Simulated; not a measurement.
# How fast states decay through Y2ClO2F

Wanted: the relaxed cell of Y2ClO2F, its band edges and its decay constants. It is built by putting Cl for part of the F in the YOF structure of space group R-3m, with the volume rescaled by atomic radii. The parent structure comes from the Materials Project.

Calculated with an electronic-structure code; PBE DFT, plane waves, PAW files, in the first sound run; inputs show where later runs differ.

Report form: the programs' logs are mostly left out.

The structure was built from a prototype and need not be the compound's stable phase.

## Step 1: Set-up

The structure is trigonal, space group R3m (No. 160). Conventional cell: a = 3.920 Å, b = 3.920 Å, c = 19.507 Å, α = 90.00°, β = 90.00°, γ = 120.00°. Nearest to Y lie 4 O at 2.33 to 2.35 Å and 1 F at 2.50 Å and 3 Cl at 2.51 Å. Y has 4 O at 2.33 to 2.35 Å and 1 Cl at 2.50 Å and 3 F at 2.51 Å nearest. Nearest to O lie 4 Y at 2.33 to 2.35 Å. Nearest to Cl lie 4 Y at 2.50 to 2.51 Å. F has 4 Y at 2.50 to 2.51 Å nearest. It derives from YOF. Cl for part of the F in the YOF structure of space group R-3m. Farther neighbours and most contacts between anions are not listed.

## Step 2: Cell and atoms at rest

The substituted atoms don't fit the parent's cell, so cell and atoms relax together. A small smearing keeps the run stable in case the gap closes on the way.

input.yaml reads:

```yaml
crystal:
  lattice:
    - [1.9598242318, 1.1315050478, 6.5022384561]
    - [-1.9598242318, 1.1315050478, 6.5022384561]
    - [0.0, -2.2630100956, 6.5022384561]
  atoms:
    - { symbol: "Y", position: [0.74157135, 0.74157135, 0.74157135] }
    - { symbol: "Y", position: [0.25842865, 0.25842865, 0.25842865] }
    - { symbol: O, position: [0.62116735, 0.62116735, 0.62116735] }
    - { symbol: O, position: [0.37883265, 0.37883265, 0.37883265] }
    - { symbol: Cl, position: [0.13052214, 0.13052214, 0.13052214] }
    - { symbol: F, position: [0.86947786, 0.86947786, 0.86947786] }
kpoints:
  mp_grid: { grid: [6, 6, 6] }
scf:
  occupations: { method: gaussian, width: 0.03 }
hamiltonian:
  xc: pbe
output:
  forces: true
  stress: true
relax:
  f_tol: 0.02
  max_steps: 60
  cell: {}
```

The run is started by

```bash
$ dft run input.yaml --threads 2 --pin off --max-ram 4096MiB --backend cpu --events-out ev --progress --plain --runs-dir out
```

Run time: 74 s. Hardware: 2 threads of Arm Neoverse V2, shared host; peak memory 0.39 GiB.

Step by step:

| step | energy less that of the first step (eV) | largest force component (eV/Å) | pressure (GPa) | volume (Å³) |
| --- | --- | --- | --- | --- |
| 1 | 0.0000 | 3.6293 | 10.94 | 86.51 |
| 2 | -0.8592 | 1.2782 | 1.92 | 92.29 |
| 3 | -1.3844 | 1.0848 | -0.99 | 95.22 |
| 4 | -1.7479 | 0.5830 | 2.73 | 94.44 |
| 5 | -1.8026 | 0.4362 | -0.33 | 97.31 |
| 6 | -1.8233 | 0.1079 | -0.62 | 96.55 |
| 7 | -1.8264 | 0.0706 | 0.08 | 95.96 |
| 8 | -1.8266 | 0.0160 | 0.06 | 95.95 |
| 9 | -1.8266 | 0.0045 | -0.01 | 95.98 |
| 10* | -1.9737 | 0.0184 | 1.81 | 95.98 |
| 11 | -2.0232 | 0.1692 | 0.39 | 98.42 |
| 12 | -2.0277 | 0.1142 | 0.02 | 99.84 |
| 13 | -2.0275 | 0.0610 | 0.05 | 100.11 |
| 14 | -2.0280 | 0.0052 | 0.01 | 100.09 |
| 15* | -2.0482 | 0.0043 | 0.16 | 100.09 |
| 16 | -2.0493 | 0.0292 | 0.09 | 100.80 |
| 17 | -2.0482 | 0.0548 | 0.09 | 101.41 |
| 18 | -2.0481 | 0.0150 | -0.02 | 101.60 |
| 19* | -2.0524 | 0.0152 | 0.00 | 101.60 |
| 20 | -2.0520 | 0.0050 | 0.02 | 101.85 |
| 21 | -2.0518 | 0.0018 | -0.01 | 101.97 |
| 22* | -2.0527 | 0.0019 | -0.01 | 101.97 |

Relaxation steps marked * repeat the geometry before them on a plane-wave basis chosen anew for their cell, so energy and pressure can jump there.

Forces are held to the 6 operations that the run works with; a distortion that breaks them can't arise in this run.

| cell as run | before | after | change |
| --- | --- | --- | --- |
| a (Å) | 6.885 | 8.493 | +23.4 % |
| b (Å) | 6.885 | 8.493 | +23.4 % |
| c (Å) | 6.885 | 8.493 | +23.4 % |
| α (°) | 33.08 | 25.77 | -22.1 % |
| β (°) | 33.08 | 25.77 | -22.1 % |
| γ (°) | 33.08 | 25.77 | -22.1 % |
| volume (Å³/atom) | 14.42 | 16.99 | +17.9 % |

The atoms that moved most (Å, as changes of fractional coordinates times the final cell):

| atom | dx | dy | dz | length |
| --- | --- | --- | --- | --- |
| F6 | 0.000 | 0.000 | 0.655 | 0.655 |
| Y1 | 0.000 | 0.000 | -0.571 | 0.571 |
| O4 | 0.000 | 0.000 | -0.384 | 0.384 |
| Y2 | 0.000 | 0.000 | 0.261 | 0.261 |
| O3 | 0.000 | 0.000 | 0.169 | 0.169 |
| Cl5 | 0.000 | 0.000 | -0.131 | 0.131 |

The relaxed structure:

```
Y O Cl F
1.0
     1.89385    1.09342    8.20689
    -1.89385    1.09342    8.20689
     0.00000   -2.18683    8.20689
Y O Cl F
2 2 1 1
Direct
  0.71839 0.71839 0.71839
  0.26905 0.26905 0.26905
  0.62802 0.62802 0.62802
  0.36325 0.36325 0.36325
  0.12519 0.12519 0.12519
  0.89610 0.89610 0.89610
```

Numbers from this step:

| Property | Result |
| --- | --- |
| free energy | -10733.1456 eV |
| Fermi energy | 8.266 eV |
| pressure | -0.007409 GPa |

The largest force component on a free atom ends at 0.0019 eV/Å.

## Step 3: Band edges

The energy window and the wavevectors of the next steps follow from the band edges, so these are searched first, off the mesh as well.

input.yaml reads:

```yaml
crystal:
  lattice:
    - [1.8938537317, 1.0934169618, 8.2068908837]
    - [-1.8938537317, 1.0934169618, 8.2068908837]
    - [0.0, -2.1868339236, 8.2068908837]
  atoms:
    - { symbol: "Y", position: [0.7183871844, 0.7183871844, 0.7183871844] }
    - { symbol: "Y", position: [0.269048772, 0.269048772, 0.269048772] }
    - { symbol: O, position: [0.6280204517, 0.6280204517, 0.6280204517] }
    - { symbol: O, position: [0.3632521906, 0.3632521906, 0.3632521906] }
    - { symbol: Cl, position: [0.1251915751, 0.1251915751, 0.1251915751] }
    - { symbol: F, position: [0.8960998262, 0.8960998262, 0.8960998262] }
kpoints:
  mp_grid: { grid: [8, 8, 8] }
  band_path: { path: [VBM, CBM], npoints: 30 }
scf:
  occupations: { method: fixed }
hamiltonian:
  xc: pbe
output:
  eigenvalues: true
  write_potential: true
  write_density: true
  volumetric_format: npy
```

Elapsed: 24 s, on 2 threads; peak memory 0.42 GiB.

Numbers from this step:

| Quantity | Value |
| --- | --- |
| free energy | -10733.1459 eV |
| Fermi energy | 5.902 eV |
| gap on the k-mesh | 4.811 eV |
| gap on path | 4.725 eV, by band count; negative where bands overlap |
| direct gap on path | 4.758 eV |
| edge places on path | 0, 1.183 1/A along the path |

The electronic bands at the labelled points (eV, zero at the Fermi level (highest filled level under fixed occupations); v1 is the highest filled band, c1 the lowest empty one):

| point | v4 | v3 | v2 | v1 | c1 | c2 | c3 | c4 |
| --- | --- | --- | --- | --- | --- | --- | --- | --- |
| VBM | -0.90 | -0.52 | -0.42 | 0.00 | 5.30 | 6.03 | 6.09 | 6.26 |
| halfway | -0.96 | -0.77 | -0.49 | -0.10 | 5.60 | 6.16 | 6.60 | 6.69 |
| CBM | -1.08 | -0.74 | -0.45 | -0.03 | 4.73 | 6.48 | 6.78 | 7.11 |

The searched edges give 4.72 eV, under the 4.81 eV of the mesh, which misses an edge.

## Step 4: Decaying states in the gap

This step: PBE DFT, plane waves, PAW files; complex bands by layer matching along the plane's normal.

The same crystal is laid in a cell whose first two vectors span the (001) plane (indices of the standard conventional cell, whose axes can be ordered otherwise than in the bulk input). At fixed energy and wavevector in the plane the solver finds all kz, real and complex. A few wavevectors are listed, (0, 0), (0.3333, -0.3333) and (0.0417, 0.0833) in units of the plane's reciprocal vectors; the slowest state needn't be among them.

input.yaml reads:

```yaml
crystal:
  lattice:
    - [3.787707463, 0.0, 0.0]
    - [1.893853732, 3.280250885, 0.0]
    - [1.893853732, -1.093416962, 8.206890884]
  atoms:
    - { symbol: "Y", position: [0.4367743688, 0.2816128156, 0.8448384468] }
    - { symbol: "Y", position: [0.538097544, 0.730951228, 0.192853684] }
    - { symbol: O, position: [0.2560409034, 0.3719795483, 0.1159386449] }
    - { symbol: O, position: [0.7265043812, 0.6367478094, 0.9102434282] }
    - { symbol: Cl, position: [0.2503831502, 0.8748084249, 0.6244252747] }
    - { symbol: F, position: [0.7921996524, 0.1039001738, 0.3117005214] }
kpoints:
  mp_grid: { grid: [8, 8, 8] }
scf:
  occupations: { method: fixed }
hamiltonian:
  xc: pbe
output:
  eigenvalues: true
  transmission:
    leads: [[0, 0]]
    kpoints: [[0.0, 0.0], [0.3333, -0.3333], [0.0417, 0.0833]]
    e_range: [-1.0, 5.72]
    de: 0.13
```

Wall time 19 s (2 threads); peak memory 0.42 GiB; 29 s of CPU time.

This step gave:

* level to which the leads are filled: 2.406 eV from the Fermi level
* decay constant at the filling level, zone centre: 0.4067 Å⁻¹
* decay constant at the filling level, slowest listed point: 0.4067 Å⁻¹

K parallel (0, 0); values up to 1.5 1/Å, a degenerate pair printed once or twice; energies at which all values exceed this have no row. Table of Im kz of the slowest decaying states by energy, zero at the highest filled level on the SCF mesh:

| energy (eV) | decay 1 (Å⁻¹) | decay 2 (Å⁻¹) | decay 3 (Å⁻¹) | decay 4 (Å⁻¹) |
| --- | --- | --- | --- | --- |
| -1.00 | 0.206 | 0.389 | 0.693 | 0.936 |
| -0.74 | 0.213 | 0.365 | 0.711 | 0.926 |
| -0.48 | 0.172 | 0.304 | 0.728 | 0.921 |
| -0.22 | 0.482 | 0.743 | 0.920 | 1.13 |
| 0.04 | 0.0971 | 0.620 | 0.756 | 0.919 |
| 0.30 | 0.237 | 0.695 | 0.767 | 0.918 |
| 0.56 | 0.298 | 0.745 | 0.777 | 0.917 |
| 0.82 | 0.337 | 0.780 | 0.785 | 0.914 |
| 1.08 | 0.364 | 0.792 | 0.806 | 0.910 |
| 1.34 | 0.382 | 0.799 | 0.826 | 0.905 |
| 1.60 | 0.395 | 0.805 | 0.841 | 0.898 |
| 1.86 | 0.403 | 0.812 | 0.855 | 0.886 |
| 2.12 | 0.406 | 0.822 | 0.870 | 0.920 |
| 2.51 | 0.406 | 0.852 | 0.864 | - |
| 2.77 | 0.401 | 0.839 | 0.858 | - |
| 3.03 | 0.393 | 0.824 | 0.850 | - |
| 3.29 | 0.382 | 0.808 | 0.840 | - |
| 3.55 | 0.367 | 0.792 | 0.829 | - |
| 3.81 | 0.349 | 0.773 | 0.815 | - |
| 4.07 | 0.325 | 0.754 | 0.799 | - |
| 4.33 | 0.295 | 0.733 | 0.781 | - |
| 4.59 | 0.257 | 0.709 | 0.760 | - |
| 4.85 | 0.202 | 0.683 | 0.735 | - |
| 5.11 | 0.0981 | 0.652 | 0.705 | - |
| 5.37 | 0.615 | 0.668 | - | - |
| 5.63 | 0.104 | 0.565 | 0.618 | - |

K parallel (0.3333, -0.3333); values up to 1.5 1/Å, a degenerate pair printed once or twice; energies at which all values exceed this have no row. Table of Im kz of the slowest decaying states by energy, zero at the highest filled level on the SCF mesh:

| energy (eV) | decay 1 (Å⁻¹) | decay 2 (Å⁻¹) | decay 3 (Å⁻¹) | decay 4 (Å⁻¹) |
| --- | --- | --- | --- | --- |
| -1.00 | 0.398 | 0.398 | 1.02 | 1.02 |
| -0.61 | 0.369 | 0.369 | 1.05 | 1.05 |
| -0.35 | 0.397 | 0.397 | 1.05 | 1.05 |
| 0.04 | 0.462 | 0.462 | 1.05 | 1.05 |
| 0.30 | 0.576 | 0.576 | 1.05 | 1.05 |
| 0.69 | 0.703 | 0.703 | 1.01 | 1.01 |
| 0.95 | 0.715 | 0.715 | 1.05 | 1.05 |
| 1.34 | 0.690 | 0.690 | 1.15 | 1.15 |
| 1.60 | 0.685 | 0.685 | 1.10 | 1.10 |
| 1.99 | 0.679 | 0.680 | 1.08 | 1.08 |
| 2.38 | 0.672 | 0.672 | 1.07 | 1.07 |
| 2.64 | 0.666 | 0.666 | 1.06 | 1.06 |
| 3.03 | 0.654 | 0.654 | 1.05 | 1.05 |
| 3.29 | 0.645 | 0.645 | 1.04 | 1.04 |
| 3.68 | 0.629 | 0.629 | 1.03 | 1.03 |
| 3.94 | 0.617 | 0.618 | 1.03 | 1.03 |
| 4.33 | 0.606 | 0.606 | 0.985 | 0.987 |
| 4.59 | 0.622 | 0.624 | 0.850 | 0.850 |
| 4.98 | 0.509 | 0.509 | 0.900 | 0.901 |
| 5.24 | 0.492 | 0.492 | 0.889 | 0.889 |
| 5.63 | 0.446 | 0.446 | 0.861 | 0.861 |

K parallel (0.0417, 0.0833); values up to 1.5 1/Å, a degenerate pair printed once or twice; energies at which all values exceed this have no row. Table of Im kz of the slowest decaying states by energy, zero at the highest filled level on the SCF mesh:

| energy (eV) | decay 1 (Å⁻¹) | decay 2 (Å⁻¹) | decay 3 (Å⁻¹) | decay 4 (Å⁻¹) |
| --- | --- | --- | --- | --- |
| -1.000 | 0.137 | 0.295 | 0.295 | 0.730 |
| -0.480 | 0.216 | 0.224 | 0.224 | 0.739 |
| 0.040 | 0.112 | 0.588 | 0.589 | 0.754 |
| 0.560 | 0.329 | 0.712 | 0.712 | 0.782 |
| 0.950 | 0.380 | 0.757 | 0.757 | 0.802 |
| 1.470 | 0.415 | 0.788 | 0.788 | 0.821 |
| 1.990 | 0.429 | 0.800 | 0.800 | 0.838 |
| 2.510 | 0.429 | 0.799 | 0.799 | 0.870 |
| 3.030 | 0.417 | 0.785 | 0.785 | 0.829 |
| 3.550 | 0.392 | 0.760 | 0.760 | 0.798 |
| 3.940 | 0.364 | 0.734 | 0.734 | 0.773 |
| 4.460 | 0.309 | 0.688 | 0.688 | 0.733 |
| 4.980 | 0.213 | 0.625 | 0.625 | 0.681 |
| 5.500 | 0.521 | 0.521 | 0.605 | 0.605 |

At the listed wavevectors the last open channel is at -0.09 eV and the next at +5.24 eV on the grid, wider than the gap, since narrow bands can fall between grid energies. At +2.38 eV, the grid energy nearest the filling level (the middle of the gap on the SCF mesh), the slowest state at the listed wavevectors decays with κ = 0.407 Å⁻¹, its amplitude falling by e over 2.5 Å. Through 1 nm of this crystal that state's transmission falls by exp(−2 × 0.407 Å⁻¹ × 10 Å) = 2.9e-4.

## Step 5: Decay over the two-dimensional zone

The listed points could miss the slowest state, so one energy near mid-gap is solved on a mesh of 10×10.

Edit input.yaml of step 4 so:

```diff
@@ -20,6 +20,2 @@
   eigenvalues: true
-  transmission:
-    leads: [[0, 0]]
-    kpoints: [[0.0, 0.0], [0.3333, -0.3333], [0.0417, 0.0833]]
-    e_range: [-1.0, 5.72]
-    de: 0.13
+  transmission: { leads: [[0, 0]], kmesh: [10, 10], e_range: [2.36, 2.37], de: 0.05 }
```

Wall time 11 s (2 threads); peak memory 0.46 GiB; 22 s of CPU time.

This step gave:

```yaml
least_decay_constant_on_the_mesh: 0.4068 Å⁻¹
```

Slowest decay constant (1/Å; 0 where a channel is open) over k1 and k2. At 2.3600 eV from the Fermi level.

Ten even steps from '_' (0.407) to '@' (0.674):
```
##%%@@%%####%%**%%##
@@@@@@@@%%##++++##%%
@@%%@@**++==--==++**
####%%++--....--++%%
**####==..__..==####
##%%++--....--++%%##
@@**++==--==++**@@%%
@@%%##++++##%%@@@@@@
####%%**%%####%%@@%%
**##@@@@##**##@@@@##
```
Columns: k1 (b1) from -0.5 to 0.4; rows upwards: k2 (b2) from -0.5 to 0.4.

The least value on the mesh is 0.407 Å⁻¹ at +2.36 eV. At that energy the listed points give about 0.407 Å⁻¹ by interpolation, so the mesh holds no clearly slower state.

## Step 6: Band edges at another level, cutoff 1320 eV

This step: PBE DFT, plane waves, norm-conserving files.

The edges again with norm-conserving files, at the same atoms. Against that run the cutoff is 1320 eV against 420.

input.yaml reads:

```yaml
crystal:
  lattice:
    - [1.8938537317, 1.0934169618, 8.2068908837]
    - [-1.8938537317, 1.0934169618, 8.2068908837]
    - [0.0, -2.1868339236, 8.2068908837]
  atoms:
    - { symbol: "Y", position: [0.7183871844, 0.7183871844, 0.7183871844] }
    - { symbol: "Y", position: [0.269048772, 0.269048772, 0.269048772] }
    - { symbol: O, position: [0.6280204517, 0.6280204517, 0.6280204517] }
    - { symbol: O, position: [0.3632521906, 0.3632521906, 0.3632521906] }
    - { symbol: Cl, position: [0.1251915751, 0.1251915751, 0.1251915751] }
    - { symbol: F, position: [0.8960998262, 0.8960998262, 0.8960998262] }
kpoints:
  mp_grid: { grid: [8, 8, 8] }
  band_path: { path: [VBM, CBM], npoints: 30 }
scf:
  occupations: { method: fixed }
hamiltonian:
  xc: pbe
  pseudopotentials: { kind: nc }
output:
  eigenvalues: true
```

The job ended after 1.9 min (2 threads; peak memory 0.93 GiB).

Numbers from this step:

```
free energy         : -4291.2344 eV
Fermi energy        : 6.019 eV
gap on the k-mesh   : 4.809 eV
gap on path         : 4.722 eV, by band count; negative where bands overlap
direct gap on path  : 4.757 eV
edge places on path : 0, 1.187 1/A along the path
```

Electronic bands along the path, in eV, zero at the Fermi level (highest filled level under fixed occupations); v1 is the highest filled band, c1 the lowest empty one:

| point | v4 | v3 | v2 | v1 | c1 | c2 | c3 | c4 |
| --- | --- | --- | --- | --- | --- | --- | --- | --- |
| VBM | -0.90 | -0.52 | -0.42 | 0.00 | 5.30 | 6.03 | 6.09 | 6.26 |
| halfway | -0.96 | -0.74 | -0.49 | -0.10 | 5.59 | 6.17 | 6.60 | 6.66 |
| CBM | -1.08 | -0.74 | -0.45 | -0.03 | 4.73 | 6.48 | 6.78 | 7.11 |

The searched edges give 4.72 eV, under the 4.81 eV of the mesh, which misses an edge.

## Step 7: Complex bands at another level, cutoff 1320 eV

This step: PBE DFT, plane waves, norm-conserving files; complex bands by layer matching along the plane's normal.

The complex bands at that level, over its own gap, at (0, 0) and (0.3333, -0.3333).

input.yaml reads:

```yaml
crystal:
  lattice:
    - [3.787707463, 0.0, 0.0]
    - [1.893853732, 3.280250885, 0.0]
    - [1.893853732, -1.093416962, 8.206890884]
  atoms:
    - { symbol: "Y", position: [0.4367743688, 0.2816128156, 0.8448384468] }
    - { symbol: "Y", position: [0.538097544, 0.730951228, 0.192853684] }
    - { symbol: O, position: [0.2560409034, 0.3719795483, 0.1159386449] }
    - { symbol: O, position: [0.7265043812, 0.6367478094, 0.9102434282] }
    - { symbol: Cl, position: [0.2503831502, 0.8748084249, 0.6244252747] }
    - { symbol: F, position: [0.7921996524, 0.1039001738, 0.3117005214] }
kpoints:
  mp_grid: { grid: [8, 8, 8] }
scf:
  occupations: { method: fixed }
hamiltonian:
  xc: pbe
  pseudopotentials: { kind: nc }
output:
  eigenvalues: true
  transmission:
    leads: [[0, 0]]
    kpoints: [[0.0, 0.0], [0.3333, -0.3333]]
    e_range: [-1.0, 5.72]
    de: 0.13
```

It took 3.2 min on 2 threads; peak memory 2.1 GiB; 6.4 min of CPU time.

Numbers from this step:

```
level to which the leads are filled                       : 2.404 eV from the Fermi level
decay constant at the filling level, zone centre          : 0.4070 Å⁻¹
decay constant at the filling level, slowest listed point : 0.407 Å⁻¹
```

K parallel (0, 0); values up to 1.5 1/Å, a degenerate pair printed once or twice; energies at which all values exceed this have no row. The Im kz of the slowest decaying states by energy, zero at the highest filled level on the SCF mesh:

| energy (eV) | decay 1 (Å⁻¹) | decay 2 (Å⁻¹) | decay 3 (Å⁻¹) | decay 4 (Å⁻¹) |
| --- | --- | --- | --- | --- |
| -1.00 | 0.205 | 0.390 | 0.693 | 0.935 |
| -0.61 | 0.200 | 0.384 | 0.719 | 0.923 |
| -0.35 | 0.116 | 0.315 | 0.735 | 0.920 |
| 0.04 | 0.0961 | 0.620 | 0.756 | 0.919 |
| 0.30 | 0.237 | 0.695 | 0.767 | 0.918 |
| 0.69 | 0.320 | 0.764 | 0.781 | 0.916 |
| 0.95 | 0.352 | 0.789 | 0.794 | 0.913 |
| 1.34 | 0.382 | 0.799 | 0.826 | 0.905 |
| 1.60 | 0.395 | 0.805 | 0.841 | 0.898 |
| 1.99 | 0.405 | 0.817 | 0.864 | 0.877 |
| 2.38 | 0.407 | 0.859 | 0.866 | - |
| 2.64 | 0.404 | 0.846 | 0.861 | - |
| 3.03 | 0.394 | 0.824 | 0.850 | - |
| 3.29 | 0.382 | 0.809 | 0.840 | - |
| 3.68 | 0.359 | 0.783 | 0.822 | - |
| 3.94 | 0.338 | 0.764 | 0.808 | - |
| 4.33 | 0.296 | 0.733 | 0.781 | - |
| 4.59 | 0.257 | 0.709 | 0.760 | - |
| 4.98 | 0.163 | 0.668 | 0.721 | - |
| 5.24 | 0.635 | 0.688 | - | - |
| 5.63 | 0.102 | 0.566 | 0.618 | - |

K parallel (0.3333, -0.3333); values up to 1.5 1/Å, a degenerate pair printed once or twice; energies at which all values exceed this have no row. Table of Im kz of the slowest decaying states by energy, zero at the highest filled level on the SCF mesh:

| energy (eV) | decay 1 (Å⁻¹) | decay 2 (Å⁻¹) | decay 3 (Å⁻¹) | decay 4 (Å⁻¹) |
| --- | --- | --- | --- | --- |
| -1.000 | 0.396 | 0.396 | 1.01 | 1.01 |
| -0.480 | 0.332 | 0.332 | 1.05 | 1.05 |
| 0.040 | 0.461 | 0.461 | 1.05 | 1.05 |
| 0.560 | 0.653 | 0.653 | 1.03 | 1.03 |
| 0.950 | 0.715 | 0.715 | 1.05 | 1.05 |
| 1.470 | 0.687 | 0.687 | 1.12 | - |
| 1.990 | 0.679 | 0.679 | 1.08 | 1.08 |
| 2.510 | 0.669 | 0.669 | 1.06 | 1.06 |
| 3.030 | 0.654 | 0.654 | 1.05 | 1.05 |
| 3.550 | 0.634 | 0.634 | 1.03 | 1.03 |
| 3.940 | 0.617 | 0.617 | 1.03 | 1.03 |
| 4.460 | 0.613 | 0.614 | 0.916 | 0.918 |
| 4.980 | 0.510 | 0.510 | 0.899 | 0.899 |
| 5.500 | 0.464 | 0.464 | 0.871 | 0.871 |

At the listed wavevectors the last open channel is at -0.09 eV and the next at +5.24 eV on the grid, wider than the gap, since narrow bands can fall between grid energies. At +2.38 eV, the grid energy nearest the filling level (the middle of the gap on the SCF mesh), the slowest state at the listed wavevectors decays with κ = 0.407 Å⁻¹, its amplitude falling by e over 2.5 Å; the first such run, plane (001), gave 0.407 Å⁻¹ over as many of its listed wavevectors.

## Step 8: What came out

* band gap: 4.72 eV
* least decay constant at mid-gap, normal to (001): 0.407 Å⁻¹
* least decay constant on a mesh, normal to (001): 0.407 Å⁻¹
* least decay constant, norm-conserving files: 0.407 Å⁻¹

What this shows: With PBE, the slowest decay at the wavevectors tried is κ = 0.407 Å⁻¹, normal to (001). Through such a film the transmission near mid-gap falls as exp(−2κd), a factor of ten every 2.8 Å. A free electron under a barrier of half the gap would need a mass of 0.27 mₑ to decay at this rate. With norm-conserving files the gap goes from 4.72 to 4.72 eV and the decay constant, over the first 2 listed wavevectors, from 0.407 to 0.407 Å⁻¹. The compound is made up by substitution; its stability against other phases and against distortions of the cell's symmetry was not tested. A semilocal functional narrows gaps, so real decay constants are likely larger.

[Logs are printed without paths, hosts, clocks, repeated set-up lines and the standing remarks that a program may print on its own settings, such as how far it seeks lower states.]

[Hosts, paths, dates, database ids (printed as entryN), source tags and the programs' standing remarks are cut or masked in the printed files.]

[New means built here by substitution; the compound itself may be known and measured.]
